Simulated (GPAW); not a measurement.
CaS (honeycomb monolayer), treated twice.

The cell holds 2 atoms: 1 Ca and 1 S. Its edges and angles: a = 4.487 Å, b = 4.487 Å, c = 11.400 Å, α = 90.0°, β = 90.0°, γ = 120.0°. Vacuum lies along c.

```
Ca S
1.0
     4.48656    0.00000    0.00000
    -2.24328    3.88547    0.00000
     0.00000    0.00000   11.40000
Ca S
1 1
Direct
  0.33333 0.66667 0.49958
  0.66667 0.33333 0.50043
```

The structure was relaxed with LDA. The runs that relaxed it are not among those shown.

The first (GPAW, one-shot HSE06 on LDA, PAW, 6×6×1 mesh, static) moved the gap on the mesh from 3.26 eV to 4.43 eV.

**Question.** What gap does the second give (GPAW, G0W0 on LDA, extrapolated in the cutoff, PAW, 6×6×1 mesh, screening to 80 eV, full frequency, Hilbert transform)?

6.16 eV, that is +1.73 eV from the first. The hybrid holds a fixed share of exchange, while G0W0 computes the screening of this system.

These stock PAW sets were not made for GW.

In the G0W0, extrapolated in the cutoff run levels were corrected at 2 k points alone, so a gap called «on the mesh» is the least over those, and an edge elsewhere would be missed.

Measured cost of this study's runs, whether or not they are used above (GPAW, CaS, 2 atoms, cutoff 450 eV), all on 4 MPI ranks of Arm Neoverse V1, shared host:

| run | level | k-mesh | bands | screening cutoff | frequencies | wall time |
| --- | --- | --- | --- | --- | --- | --- |
| SCF | LDA | 9×9×1 | – | – | – | 11 s |
| states at fixed density | LDA | 6×6×1 | 332 | – | – | 2.5 min |
| hybrid levels | HSE06 on LDA | 6×6×1 | – | – | – | 3.9 s |
| G0W0 | LDA | 6×6×1 | – | 80 eV | full frequency | 6 min |

Each time is that of one step. Some steps read the files of earlier runs, which need not all be listed here.

[Paths, hosts, dates, memory and timing lines, banners, echoed tables and standing remarks are left out of the program output.]

[Logs are printed without paths, hosts, clocks, repeated set-up lines and the standing remarks that a program may print on its own settings, such as how far it seeks lower states.]

[Runs of the session that timed out or met a known fault of the program may be left out.]

[Hosts, paths, dates, database ids (printed as entryN), source tags and the programs' standing remarks are cut or masked in the printed files.]
